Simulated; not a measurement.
# 3-layer 1T-ZnBr2 (AA) in a perpendicular field, part 3 of 3

Wanted: the out-of-plane response of the 3-layer 1T-ZnBr2 (AA). A positive field points along +c.

Plane-wave DFT, LDA, built-in PAW (the session's first sound run).

So far. Step 12 (Response, atoms relaxed): The induced dipole is that of a conductor 14.60 Å thick. Step 13 (With spin-orbit coupling, k-mesh 12×12×1): The gap is 3.35 eV, with the valence edge 6.65 eV and the conduction edge 3.30 eV under the upper vacuum level.

### Step 14. With spin-orbit coupling, k-mesh 12×12×1, field 0.3 V/Å

The same in a field along the normal.

Contents of input.yaml:

```yaml
crystal:
  lattice:
    - [3.6629192781, 0.0, 0.0]
    - [-1.8314596391, 3.1721811469, 0.0]
    - [0.0, 0.0, 33.0193598603]
  atoms:
    - { symbol: Br, position: [0.6666666667, 0.3333333333, 0.2725673677] }
    - { symbol: Zn, position: [0.0, 0.0, 0.3166566826] }
    - { symbol: Br, position: [0.3333333333, 0.6666666667, 0.3608213869] }
    - { symbol: Br, position: [0.6666666667, 0.3333333333, 0.455853005] }
    - { symbol: Zn, position: [0.0, 0.0, 0.5] }
    - { symbol: Br, position: [0.3333333333, 0.6666666667, 0.544146995] }
    - { symbol: Br, position: [0.6666666667, 0.3333333333, 0.6391786131] }
    - { symbol: Zn, position: [0.0, 0.0, 0.6833433174] }
    - { symbol: Br, position: [0.3333333333, 0.6666666667, 0.7274326323] }
kpoints:
  mp_grid: { grid: [12, 12, 1] }
  band_path: { path: [[0, 0, 0], [0.12, 0, 0]], npoints: 24 }
hamiltonian:
  xc: pbe
  pseudopotentials: { kind: paw_fr }
magnetization:
  noncollinear: true
  spin_orbit: true
scf:
  occupations: { method: fermi_dirac, width: 0.02585 }
  convergence: { dr2_threshold: 1.0e-09 }
efield:
  axis: 3
  dipole_correction: true
  ramp_position: 0.9645
  ramp_width: 0.071
  amplitude: 0.3
output:
  write_potential: true
  write_density: true
  volumetric_format: npy
```

On the command line:

```sh
> dft run input.yaml --threads 4 --pin off --max-ram 12288MiB --backend cpu --events-out ev --progress --plain --runs-dir out
```

Run time: 2.2 min. Hardware: 4 threads of Intel Xeon Platinum 8259CL at 2.50GHz (Skylake/Cascade Lake), shared host; peak memory 3.5 GiB; 8.5 min of CPU time.

This step gave:

| Property | Result |
| --- | --- |
| gap on the k-mesh | 2.526 eV |
| dipole along the normal | 0.2631 e·Å |
| gap along the path | 2.760 eV |
| smallest direct gap along the path | 2.760 eV |
| gap, the smaller of path and mesh | 2.526 eV |

The dipole is 0.263 e·Å, and the gap 2.526 eV.

### Step 15. A changed input: hamiltonian.xc = "rpbe"

This step: plane-wave DFT, LDA, built-in PAW, but for the change named below.

A run with a changed input: it repeats the earlier run at 0.05 V/Å with hamiltonian.xc from lda to rpbe.

input.yaml, the sections that differ from step 14:

```yaml
kpoints:
  mp_grid: { grid: [18, 18, 1] }
  band_path:
    path: [[0, 0, 0], [0.5, 0, 0], [0.33333333, 0.33333333, 0], [0, 0, 0]]
    npoints: 16
hamiltonian:
  xc: rpbe
scf:
  occupations: { method: fermi_dirac, width: 0.02585 }
  convergence: { dr2_threshold: 1.0e-10 }
efield:
  axis: 3
  dipole_correction: true
  ramp_position: 0.97
  ramp_width: 0.06
  amplitude: 0.05
# crystal, output: as in step 14
# magnetization: removed
```

Run time: 32 s. Hardware: 4 threads; peak memory 1.2 GiB; 2.1 min of CPU time.

This step gave:

```
gap on the k-mesh                  : 3.527 eV
dipole along the normal            : 0.04352 e·Å
gap along the path                 : 3.528 eV
smallest direct gap along the path : 3.718 eV
gap, the smaller of path and mesh  : 3.527 eV
```

Electronic bands along the path, in eV, zero at the Fermi level of the run, which the smearing sets inside the gap:

```
  point  band 36  band 37  band 38  band 39  band 40  band 41  band 42  band 43
      Γ    -1.90    -1.90    -1.80    -1.80     1.91     2.30     2.80     3.81
halfway    -2.15    -2.07    -1.96    -1.85     2.62     2.83     3.03     4.44
      M    -2.32    -2.24    -2.11    -1.99     1.75     1.85     1.99     4.51
halfway    -2.50    -2.47    -2.29    -2.20     2.32     2.41     2.52     5.19
      K    -2.57    -2.57    -2.30    -2.28     2.41     2.71     3.02     5.51
halfway    -2.51    -2.37    -2.16    -2.02     2.93     3.00     3.11     4.91
      Γ    -1.90    -1.90    -1.80    -1.80     1.91     2.30     2.80     3.81
```

```
                               quantity  this run  earlier run  difference
          dipole along the normal (e·Å)   0.04352      0.04422     -7.0e-4
                gap along the path (eV)     3.528        3.205        0.32
smallest direct gap along the path (eV)     3.718        3.262        0.46
                 gap on the k-mesh (eV)     3.527        3.204        0.32
```

What moves beyond 0.01 in its unit (for the dipole 0.5 % and 5e-5 e·Å): smallest direct gap along the path (+0.456 eV), gap along the path (+0.323 eV), gap on the k-mesh (+0.323 eV) and dipole along the normal (-0.000698 e·Å).

### Step 16. Varying the input: scf.algorithm = "density_mixing"

This step: plane-wave DFT, LDA, built-in PAW.

Another changed input: it repeats the earlier run at 0.05 V/Å with scf.algorithm to density_mixing.

input.yaml, as its differences from that of step 15:

```diff
@@ -21,3 +21,3 @@
 hamiltonian:
-  xc: rpbe
+  xc: lda
 scf:
@@ -25,2 +25,3 @@
   convergence: { dr2_threshold: 1.0e-10 }
+  algorithm: density_mixing
 efield:
```

Wall time 31 s (4 threads); peak memory 1.2 GiB.

This step gave:

```yaml
gap_on_the_k_mesh: 3.204 eV
dipole_along_the_normal: 0.04422 e·Å
gap_along_the_path: 3.205 eV
smallest_direct_gap_along_the_path: 3.262 eV
gap_the_smaller_of_path_and_mesh: 3.204 eV
```

Electronic bands along the path, in eV, zero at the Fermi level of the run, which the smearing sets inside the gap:

```
  point  band 36  band 37  band 38  band 39  band 40  band 41  band 42  band 43
      Γ    -1.73    -1.73    -1.64    -1.64     1.62     2.07     2.61     3.59
halfway    -1.99    -1.91    -1.80    -1.69     2.48     2.70     2.91     4.30
      M    -2.19    -2.09    -1.96    -1.83     1.58     1.69     1.84     4.31
halfway    -2.38    -2.34    -2.15    -2.05     2.19     2.29     2.39     5.01
      K    -2.44    -2.44    -2.15    -2.13     2.27     2.60     2.94     5.36
halfway    -2.38    -2.23    -2.00    -1.86     2.83     2.90     3.00     5.08
      Γ    -1.73    -1.73    -1.64    -1.64     1.62     2.07     2.61     3.59
```

```
                               quantity  this run  earlier run  difference
          dipole along the normal (e·Å)   0.04422      0.04422           0
                gap along the path (eV)     3.205        3.205           0
smallest direct gap along the path (eV)     3.262        3.262           0
                 gap on the k-mesh (eV)     3.204        3.204           0
```

Nothing in the table moves by 0.01 in its unit (for the dipole 0.5 % and 5e-5 e·Å).

### Step 17. Results

```
gap without field                             : 3.28 eV
ionisation energy, upper face                 : 7.00 eV
electron affinity, upper face                 : 3.72 eV
equivalent conductor thickness, atoms held    : 13.8 Å
equivalent conductor thickness, atoms relaxed : 14.6 Å
```

**Reading.** The induced dipole equals that of a perfect conductor 13.77 Å thick, while the outer atoms lie 15.02 Å apart; an out-of-plane ε follows only once a thickness t is chosen, by 1 − 1/ε = 13.77 Å / t. The gap goes from 3.28 eV to 2.51 eV at 0.3 V/Å. In a field the lowest empty level of a wide-gap layer can be a state in the vacuum, whose place depends on the cell. Letting the atoms follow the field adds 0.82 Å to the equivalent conductor thickness: the ionic part of the response. With the field reversed the gap is 3.20 eV at -0.05 V/Å. Semilocal functionals give gaps that are too small, and excitons are not included. The field series itself is without spin-orbit coupling.

[Logs are printed without paths, hosts, clocks, repeated set-up lines and the standing remarks that a program may print on its own settings, such as how far it seeks lower states.]

[Hosts, paths, dates, database ids (printed as entryN), source tags and the programs' standing remarks are cut or masked in the printed files.]

[Maps of the electrostatic potential energy from the program leave out the sawtooth potential of an applied field or a dipole correction, so their vacuum need not be flat; planar profiles and work functions include it.]
